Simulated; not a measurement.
# Simulated STM of Nb(110)-(2x2)-Na surface alloy, part 2 of 4

Aim: Tersoff-Hamann images and vacuum spectra of Nb(110)-(2x2)-Na surface alloy.

Plane-wave DFT, PBEsol, built-in PAW (the session's first sound run).

So far, work function, upper face (eV): step 2 (relaxing the slab) 3.21.

### Step 3. Images and spectra

This step: plane-wave DFT, PBEsol, built-in PAW; Tersoff-Hamann images.

In the Tersoff-Hamann model the current follows the density of the states between the Fermi level and the bias, at the tip's place. That density is a faint tail, so the mesh is dense, empty bands are added and converged tightly, and narrow windows give the spectrum.

File input.yaml:

```yaml
crystal:
  lattice:
    - [5.715767665, 0.0, 0.0]
    - [1.9052558883, 5.3888774341, 0.0]
    - [0.0, 0.0, 24.3323571337]
  atoms:
    - { symbol: Nb, position: [0.0, 0.0, 0.3493290828] }
    - { symbol: Nb, position: [0.0, 0.5, 0.3493290828] }
    - { symbol: Nb, position: [0.5, 0.0, 0.3493290828] }
    - { symbol: Nb, position: [0.5, 0.5, 0.3493290828] }
    - { symbol: Nb, position: [0.25, 0.25, 0.4452282333] }
    - { symbol: Nb, position: [0.25, 0.75, 0.4452282333] }
    - { symbol: Nb, position: [0.75, 0.25, 0.4452282333] }
    - { symbol: Nb, position: [0.75, 0.75, 0.4452282333] }
    - { symbol: Nb, position: [0.0029329854, 0.0029329854, 0.5372139798] }
    - { symbol: Nb, position: [-0.0006805325, 0.5006805325, 0.5433845635] }
    - { symbol: Nb, position: [0.5006805325, -0.0006805325, 0.5433845635] }
    - { symbol: Nb, position: [0.4970670146, 0.4970670146, 0.5372139798] }
    - { symbol: Nb, position: [0.25, 0.25, 0.629859262] }
    - { symbol: Nb, position: [0.25, 0.75, 0.6219489546] }
    - { symbol: Nb, position: [0.75, 0.25, 0.6219489546] }
    - { symbol: Na, position: [0.75, 0.75, 0.689129058] }
kpoints:
  mp_grid: { grid: [12, 12, 1] }
hamiltonian:
  xc: pbesol
scf:
  occupations: { method: fermi_dirac, width: 0.05 }
  convergence: { dr2_threshold: 1.0e-09 }
  n_extra_bands: 31
efield:
  axis: 3
  dipole_correction: true
  ramp_position: 0.97
  ramp_width: 0.06
output:
  band_densities:
    - { e_range: [-0.1, 0] }
    - { e_range: [-0.5, 0] }
    - { e_range: [-1.0, 0] }
    - { e_range: [0, 0.1] }
    - { e_range: [0, 0.5] }
    - { e_range: [0, 1.0] }
    - { e_range: [-2.0, -1.8] }
    - { e_range: [-1.8, -1.6] }
    - { e_range: [-1.6, -1.4] }
    - { e_range: [-1.4, -1.2] }
    - { e_range: [-1.2, -1.0] }
    - { e_range: [-1.0, -0.8] }
    - { e_range: [-0.8, -0.6] }
    - { e_range: [-0.6, -0.4] }
    - { e_range: [-0.4, -0.2] }
    - { e_range: [-0.2, 0.0] }
    - { e_range: [0.0, 0.2] }
    - { e_range: [0.2, 0.4] }
    - { e_range: [0.4, 0.6] }
    - { e_range: [0.6, 0.8] }
    - { e_range: [0.8, 1.0] }
    - { e_range: [1.0, 1.2] }
    - { e_range: [1.2, 1.4] }
    - { e_range: [1.4, 1.6] }
    - { e_range: [1.6, 1.8] }
    - { e_range: [1.8, 2.0] }
  band_residual_tolerance: 0.0001
  dos: { projected: true, e_range: [-5, 4] }
  write_potential: true
  write_density: true
  volumetric_format: npy
```

Started as:

```console
> dft run input.yaml --threads 4 --pin off --max-ram 12288MiB --backend cpu --events-out ev --progress --plain --runs-dir out
```

Numbers of over 12 decimals in the logs are rounded to 6 here.

What it wrote:

```text
[...]
Crystal: 16 atoms, lattice volume = 749.475 Å³
Basis set: ecut = 420 eV, 14665 PW (Γ)
Bands: 133, of which v1, the nominal top of the filled ones, is band 102 counted from 1 (101 counted from 0)
Symmetry: 4 space group operations
[...]
k-points: 43 of 144
[...]
SCF iter   1: F=—  HF=-68898.511874 eV  |F-HF|=—  |Δ(HF+E_count)|=         —  Δρ=9.63e-3  dr2=1.24e1  ethr=1.77e-3  p=0.214 e·Å  D=5.18e-2 V/Å  ΔV_dip=-1.26 eV  dr2_dipole=3.33e-2  V_vac-E_F(+/−)=3.73/4.99 eV  ⟨swp⟩=8.9  Hψ=25692  notcnv=0  defer=327
[...]
SCF iter  11: F=-68898.046256 eV  HF=-68898.046256 eV  |F-HF|=2.62e-10  |Δ(HF+E_count)|=   1.75e-9  Δρ=1.36e-7  dr2=3.37e-10  ethr=1.00e-12  p=0.247 e·Å  D=5.97e-2 V/Å  ΔV_dip=-1.45 eV  dr2_dipole=1.07e-11  V_vac-E_F(+/−)=3.20/4.65 eV  ⟨swp⟩=21.0  Hψ=24640  notcnv=0
SCF 1 converged in 11 iterations: F = -68898.046256 eV  dr2 = 3.37e-10
[...]
NSCF: frozen V_eff on 13 k-points
efield: sawtooth ramp at fractional position 0.9700 (kept from the solve that this one continues, or follows in the run), width 0.0600; the density the first Hamiltonian is built on has a dipole p = 0.247 e·Å; the dipole correction subtracts the counter field D = 5.97e-2 V/Å, which shifts the + side's vacuum level by -1.45 eV against the − side's; the planar-averaged density in the ramp window peaks in size at 2.4e-6 e/Å³
[...]
SCF converged after 11 iterations
Free energy (F): -68898.046256 eV
[...]
Internal energy: -68897.878077 eV  (E = F + TS)
E sigma→0 (E₀):  -68897.962166 eV
Entropy (-TS):   -0.168178 eV (-10.511 meV/atom)
Fermi energy:    4.216585 eV
Dipole field:    D = 0.059690 V/Å  (p = 0.247229 e·Å, saw-weighted, corrected)
Work function:   Φ+ = 3.1995 eV   Φ− = 4.6519 eV
[...]
--- Band table (eV; the first three rows and the last of 43) ---
  k-point 0: bands = [... 98 lower, 4.3121, 4.3446, 4.4513, 4.5451, 4.8445, 5.1756, 5.4202, 5.5851, ... 27 higher]
  k-point 1: bands = [... 98 lower, 4.2311, 4.2819, 4.4558, 4.4829, 4.7614, 5.1761, 5.3360, 5.5221, ... 27 higher]
  k-point 2: bands = [... 98 lower, 4.1096, 4.1635, 4.3291, 4.4304, 4.6176, 5.0666, 5.1289, 5.2710, ... 27 higher]
  k-point 42: bands = [... 98 lower, 3.9019, 4.2024, 4.2636, 4.3126, 4.3662, 4.3897, 4.3910, 4.3999, ... 27 higher]
--- Band densities, each state counted as filled ---
  window                                       electrons  max residual (eV)  cut levels
  e_range: [-0.1, 0]                            2.222222             3.4e-6           0
  e_range: [-0.5, 0]                           11.958333             3.4e-6           0
  e_range: [-1, 0]                             24.138889             3.4e-6           0
  e_range: [0, 0.1]                             1.736111             1.4e-5           0
  e_range: [0, 0.5]                             7.847222             2.0e-5           0
  e_range: [0, 1]                              14.986111             3.5e-5           0
  e_range: [-2, -1.8]                           3.416667             2.4e-6           0
  e_range: [-1.8, -1.6]                         3.916667             2.4e-6           0
  e_range: [-1.6, -1.4]                         5.541667             2.6e-6           0
  e_range: [-1.4, -1.2]                         4.513889             2.6e-6           0
  e_range: [-1.2, -1]                           4.111111             2.5e-6           0
  e_range: [-1, -0.8]                           4.291667             1.5e-6           0
  e_range: [-0.8, -0.6]                         5.027778             1.5e-6           0
  e_range: [-0.6, -0.4]                         5.625000             2.4e-6           0
  e_range: [-0.4, -0.2]                         4.791667             2.6e-6           0
  e_range: [-0.2, 0]                            4.402778             3.4e-6           0
  e_range: [0, 0.2]                             3.527778             1.6e-5           0
  e_range: [0.2, 0.4]                           2.930556             1.8e-5           0
  e_range: [0.4, 0.6]                           2.972222             3.4e-5           0
  e_range: [0.6, 0.8]                           2.694444             3.5e-5           0
  e_range: [0.8, 1]                             2.861111             3.3e-5           0
  e_range: [1, 1.2]                             3.013889             3.2e-5           0
  e_range: [1.2, 1.4]                           3.055556             3.5e-5           0
  e_range: [1.4, 1.6]                           2.930556             3.5e-5           0
  e_range: [1.6, 1.8]                           3.472222             3.1e-5           0
  e_range: [1.8, 2]                             3.069444             3.5e-5           0
```

Elapsed: 2.6 min, on 4 threads of Intel Xeon Platinum 8488C (Sapphire Rapids), shared host; peak memory 5.3 GiB.

This step gave:

```yaml
energy_at_zero_smearing: -68897.9622 eV
work_function_upper_face: 3.200 eV
work_function_lower_face: 4.652 eV
dipole_along_the_normal: 0.2472 e·Å
decay_constant_at_minus_0p1_v: 0.9404 Å⁻¹
decay_constant_at_minus_0p5_v: 0.9658 Å⁻¹
decay_constant_at_minus_1_v: 0.9848 Å⁻¹
decay_constant_at_plus_0p1_v: 0.9389 Å⁻¹
decay_constant_at_plus_0p5_v: 0.9152 Å⁻¹
decay_constant_at_plus_1_v: 0.8634 Å⁻¹
step_between_the_vacuum_levels: -1.452 eV
```

Tip height over the top atom over a1 and a2. Constant current at the density 1.020e-05 e/Å^3, sample bias +0.1 V.

Ten even steps from '_' (3.29 Å) to '@' (3.58 Å):
```
@@%%%%####****++++****####%%%%@@@@@@@@@@
@@@@%%%%######****######%%%%@@@@@@@@@@@@
@@@@@@%%%%%%%%######%%%%%%%%@@@@@@@@@@@@
@@@@@@@@%%%%%%%%%%%%%%%%@@@@@@@@@@@@@@@@
@@@@@@@@%%%%%%@@@@@@@@@@@@@@@@@@@@@@@@@@
%%%%%%%%%%%%%%@@@@@@@@@@@@@@@@@@@@@@@@%%
%%######%%%%%%%%@@@@@@@@@@@@@@@@@@%%%%%%
####****######%%%%@@@@@@@@@@@@@@@@%%%%##
****++++****####%%%%@@@@@@@@@@@@%%%%####
++++======++++**##%%%%@@@@@@@@@@%%%%##**
++==--------==++**##%%%%@@@@@@@@%%####**
==--::::::::--==++**##%%%%@@@@@@%%##**++
==--::..__....::==++**##%%%%@@@@%%##**++
==--::________..--==++####%%%%%%%%%%##**
++--::..______..::--++**##%%%%%%%%%%##**
++==--..________::--==**##%%%%%%%%%%####
**++==::....__..::--==++**##%%@@@@%%%%##
##**++==--::::::::--==++**##%%@@@@@@%%%%
%%##**++==--------==++**####%%@@@@@@@@%%
%%%%##**++++======++++**##%%%%@@@@@@@@@@
```
Columns: a1 from 0 to 0.95; rows upwards: a2 from 0 to 0.95.

Tip height over the top atom over a1 and a2. Constant current at the density 1.074e-05 e/Å^3, sample bias -0.1 V.

Ten even steps from '0' (3.32 Å) to '9' (3.65 Å):
```
65433334456778888876
65544444566788998887
76554445567889999988
76554445667899999988
76655455667899999998
76654445567889999998
76554445567889999988
66544444556788899887
65443333456678888877
54432223345667777766
44322122334556666665
43211111233455566554
32110001123345555544
22100000122344454443
21100000112344444443
22100000122344454443
32110001123445555543
33211111234455665554
43322122344566666655
54332223445667777766
```
Columns: a1 from 0 to 0.95; rows upwards: a2 from 0 to 0.95.

Tip height over the top atom over a1 and a2. Constant current at the density 3.469e-05 e/Å^3, sample bias -0.5 V.

Values in Å, 12 rows by 16 columns, each cell a mean:
```
3.50 3.49 3.47 3.47 3.47 3.48 3.49 3.51 3.53 3.54 3.55 3.56 3.56 3.55 3.54 3.52
3.52 3.50 3.48 3.48 3.47 3.48 3.50 3.52 3.54 3.55 3.57 3.57 3.57 3.57 3.55 3.54
3.53 3.51 3.49 3.48 3.48 3.48 3.50 3.52 3.54 3.56 3.57 3.58 3.58 3.58 3.57 3.55
3.53 3.51 3.50 3.48 3.47 3.48 3.49 3.51 3.53 3.55 3.56 3.57 3.58 3.57 3.57 3.55
3.53 3.51 3.49 3.48 3.47 3.47 3.48 3.50 3.52 3.53 3.55 3.56 3.56 3.56 3.56 3.55
3.52 3.50 3.49 3.47 3.46 3.46 3.47 3.48 3.50 3.51 3.52 3.53 3.54 3.54 3.54 3.53
3.50 3.49 3.47 3.46 3.45 3.45 3.46 3.46 3.48 3.49 3.50 3.51 3.51 3.51 3.51 3.51
3.48 3.47 3.46 3.45 3.45 3.45 3.45 3.45 3.46 3.47 3.48 3.48 3.49 3.49 3.49 3.49
3.46 3.46 3.45 3.44 3.44 3.44 3.45 3.45 3.46 3.47 3.47 3.48 3.48 3.48 3.47 3.47
3.46 3.45 3.45 3.44 3.44 3.45 3.46 3.47 3.47 3.48 3.48 3.48 3.48 3.48 3.47 3.47
3.47 3.46 3.45 3.45 3.45 3.46 3.47 3.48 3.49 3.50 3.50 3.50 3.50 3.50 3.49 3.48
3.48 3.47 3.46 3.46 3.46 3.47 3.48 3.50 3.51 3.52 3.53 3.53 3.53 3.52 3.51 3.50
```
Columns: a1 from 0 to 0.95; rows upwards: a2 from 0 to 0.95.

Tip height over the top atom over a1 and a2. Constant current at the density 7.174e-05 e/Å^3, sample bias -1 V.

Ten even steps from '_' (3.46 Å) to '@' (3.57 Å):
```
--::..........::--==++**##########**++==
==--::......::::==++**##%%%%%%%%%%##**++
++--::::....::::==++**##%%@@@@@@%%%%##**
++==--::....::::--++**##%%@@@@@@@@%%%%##
**==--::::..::::--==**##%%@@@@@@@@@@%%##
**++--::::....::--==++##%%%%@@@@@@@@%%##
**++==::::....::::--++**##%%%%@@@@@@%%##
**++==::::......::--==++**##%%%%%%%%%%##
++==--::..........::--==++**##########**
++==--::....____....::--==++++********++
==--::::..________....::----====++++++==
--::::..____________....::::------====--
::::....______________....::::::::::::::
....__________________........::::::::..
..__________________....................
__________________......::::::::........
______________....::::::::::::::::::....
..____________..::::----====------::::..
....________..::::--====++++++====----::
::....____....::--==++++********++++==--
```
Columns: a1 from 0 to 0.95; rows upwards: a2 from 0 to 0.95.

Density over a1 and a2. Constant height 3.5 Å over the top atom, sample bias -1 V.

Ten even steps from '0' (6.62 × 1e-5 e/Å³) to '9' (8.21 × 1e-5 e/Å³):
```
32111112345677776654
43211112346778887765
43211112356789998876
54321112346789999876
54321112345789999987
64321112345678999987
65321111234678899987
64321111234567788877
54321111123456677776
44321100112344556665
43211000011233444544
32210000001122333333
21100000000111222222
11000000000111111111
10000000001111111111
00000000011111111111
00000000112222222111
10000001223333333221
11000011234445444332
21100112344566655443
```
Columns: a1 from 0 to 0.95; rows upwards: a2 from 0 to 0.95.

Table of local density of states 4 A over the top atom by energy, zero at the Fermi level; values in e/(Å³ eV):

```csv
energy (eV),mean over the cell,over Na (atom 16),over Nb (atom 13)
-1.90,1.6e-6,2.8e-6,5.7e-7
-1.70,1.4e-6,2.8e-6,9.3e-7
-1.50,2.8e-6,4.8e-6,2.8e-6
-1.30,3.3e-6,4.5e-6,2.8e-6
-1.10,8.6e-6,1.0e-5,8.6e-6
-0.90,3.5e-5,4.0e-5,3.5e-5
-0.70,2.6e-5,2.8e-5,2.5e-5
-0.50,1.7e-5,1.7e-5,1.5e-5
-0.30,2.6e-5,2.7e-5,2.6e-5
-0.10,3.1e-5,4.0e-5,2.3e-5
-0.05,4.2e-5,5.5e-5,3.2e-5
0.05,4.0e-5,4.5e-5,2.9e-5
0.10,3.7e-5,3.8e-5,2.9e-5
0.30,3.1e-5,3.2e-5,2.9e-5
0.50,8.6e-5,9.4e-5,7.3e-5
0.70,1.1e-4,1.3e-4,1.0e-4
0.90,7.6e-5,8.4e-5,7.5e-5
1.10,6.0e-5,6.4e-5,5.6e-5
1.30,7.3e-5,7.4e-5,6.3e-5
1.50,1.0e-4,1.4e-4,7.6e-5
1.70,1.7e-4,2.2e-4,1.6e-4
1.90,3.6e-4,4.4e-4,3.5e-4
```

States from 0 to 1 eV. Table of planar mean of the window's density by height over the top atom:

```csv
height over the top atom (Å),planar mean of the window's density (e/Å³)
1.50,0.00396
1.75,0.00274
2.00,0.00187
2.25,0.00126
2.50,8.4e-4
2.75,5.6e-4
3.00,3.7e-4
3.25,2.4e-4
3.50,1.6e-4
3.75,1.0e-4
4.00,6.7e-5
4.25,4.4e-5
4.50,2.8e-5
4.75,1.8e-5
5.00,1.2e-5
5.25,7.5e-6
5.50,4.8e-6
5.75,3.0e-6
6.00,1.9e-6
6.25,1.2e-6
6.50,7.8e-7
```

Projected DOS per atom over height of the atomic layer and energy from the Fermi level. Layers: Nb4 Nb4 Nb4 Nb3 Na from below.

Ten even steps from '_' (0.00 states/eV) to '@' (2.34 states/eV), each cell a mean:
```
**++==++..
++==--++__
==----==__
++----==__
==::--++__
==::--++..
==::::==..
++----**__
##++==##__
@@++++%%__
**==++%%..
##**++++__
++####++__
----++**__
++==++++__
++++++==__
--++++--__
::==++::__
__......__
__________
__________
__________
```
Columns: height of the atomic layer (Å) from 8.5 to 16.8 (not evenly spaced); rows upwards: energy from the Fermi level (eV) from -4.97 to 2.8.

Band density in the ca plane at fractional y = 0.750, with atoms of Nb and Na within 0.2 Å of it.

Values in units of 1e-2 Å⁻³, 8 rows by 16 columns, each cell a mean:
```
0.5 0.5 0.9 0.9 0.5 0.5 0.3 0.1 0.1 0.1 0.0 0.0 0.0 0.0 0.0 0.0
0.5 0.5 1.8 1.6 0.5 0.3 0.1 0.0 0.1 0.1 0.0 0.0 0.0 0.0 0.0 0.0
0.5 0.5 1.7 1.4 0.5 0.3 0.2 0.1 0.1 0.1 0.0 0.0 0.0 0.0 0.0 0.0
0.6 0.4 0.6 0.8 0.5 0.5 0.4 0.2 0.2 0.1 0.0 0.0 0.0 0.0 0.0 0.0
0.6 0.4 0.6 0.7 0.5 0.5 1.0 0.9 0.4 0.1 0.0 0.0 0.0 0.0 0.0 0.0
0.5 0.5 1.4 1.2 0.5 0.4 1.7 2.8 0.6 0.1 0.0 0.0 0.0 0.0 0.0 0.0
0.5 0.4 1.2 1.0 0.5 0.4 1.7 2.5 0.6 0.1 0.0 0.0 0.0 0.0 0.0 0.0
0.6 0.4 0.5 0.7 0.5 0.5 0.8 0.6 0.4 0.1 0.0 0.0 0.0 0.0 0.0 0.0
```
Columns run along c (16.0 Å, from fractional 0.33 to 0.99 of the cell), rows up along a (5.7 Å). Atoms in or near the plane, at fractional coordinates: Nb at (0.45, 0.25), Nb at (0.45, 0.75), Nb at (0.62, 0.25), Na at (0.69, 0.75).

Band density in the ca plane at fractional y = 0.750, with atoms of Nb and Na within 0.2 Å of it.

Ten steps, logarithmic in the rise over the least value, from '0' (0.00 Å⁻³) to '9' (0.13 Å⁻³), each cell a mean:
```
77765567877667766555444433221100000000000000
76666679987666765544333222211100000000000000
66556789987666665433221232111100000000000000
65556789998666665432210354111100000000000000
66556789987666665433221232111100000000000000
76666679987666765544333222211100000000000000
77765567877667766655444433221100000000000000
77765567777667766666655443221100000000000000
77665568876666667788876543321000000000000000
76666679987666667899997643221000000000000000
66556789988766667899998643221000000000000000
66556789988766667899998643221000000000000000
76666679987666667899997643221000000000000000
77665568876666667788776543321000000000000000
77765567777667766666655443221100000000000000
```
Columns run along c (16.0 Å, from fractional 0.33 to 0.99 of the cell), rows up along a (5.7 Å). Atoms in or near the plane, at fractional coordinates: Nb at (0.45, 0.25), Nb at (0.45, 0.75), Nb at (0.62, 0.25), Na at (0.69, 0.75).

Band density in the ca plane at fractional y = 0.750, with atoms of Nb and Na within 0.2 Å of it.

Values in Å⁻³, 8 rows by 16 columns, each cell a mean:
```
0.07 0.05 0.08 0.09 0.06 0.07 0.03 0.02 0.01 0.01 0.00 0.00 0.00 0.00 0.00 0.00
0.05 0.05 0.16 0.14 0.06 0.05 0.02 0.01 0.01 0.01 0.00 0.00 0.00 0.00 0.00 0.00
0.05 0.05 0.15 0.13 0.06 0.05 0.02 0.01 0.01 0.01 0.00 0.00 0.00 0.00 0.00 0.00
0.08 0.05 0.07 0.08 0.07 0.07 0.04 0.02 0.02 0.01 0.00 0.00 0.00 0.00 0.00 0.00
0.08 0.04 0.08 0.09 0.06 0.06 0.09 0.10 0.04 0.01 0.00 0.00 0.00 0.00 0.00 0.00
0.05 0.04 0.15 0.14 0.06 0.05 0.17 0.25 0.07 0.01 0.00 0.00 0.00 0.00 0.00 0.00
0.05 0.04 0.14 0.13 0.06 0.05 0.15 0.22 0.06 0.01 0.00 0.00 0.00 0.00 0.00 0.00
0.08 0.04 0.07 0.08 0.06 0.06 0.07 0.07 0.03 0.01 0.00 0.00 0.00 0.00 0.00 0.00
```
Columns run along c (16.0 Å, from fractional 0.33 to 0.99 of the cell), rows up along a (5.7 Å). Atoms in or near the plane, at fractional coordinates: Nb at (0.45, 0.25), Nb at (0.45, 0.75), Nb at (0.62, 0.25), Na at (0.69, 0.75).

By hand: a state at energy E under a flat barrier decays with κ = 0.512 √(barrier in eV) Å⁻¹. For the window at +0.1 V the mean barrier is 3.20 − (+0.05) = 3.15 eV, so κ = 0.91 Å⁻¹ for states at the zone centre; the fit gives 0.94 Å⁻¹. It is larger, as for states with momentum along the surface, which decay faster.

Over the biases and setpoints the corrugation runs from 0.11 to 0.33 Å.

(Part 2 of 4 ends here.)

[Logs are printed without paths, hosts, clocks, repeated set-up lines and the standing remarks that a program may print on its own settings, such as how far it seeks lower states.]

[Hosts, paths, dates, database ids (printed as entryN), source tags and the programs' standing remarks are cut or masked in the printed files.]
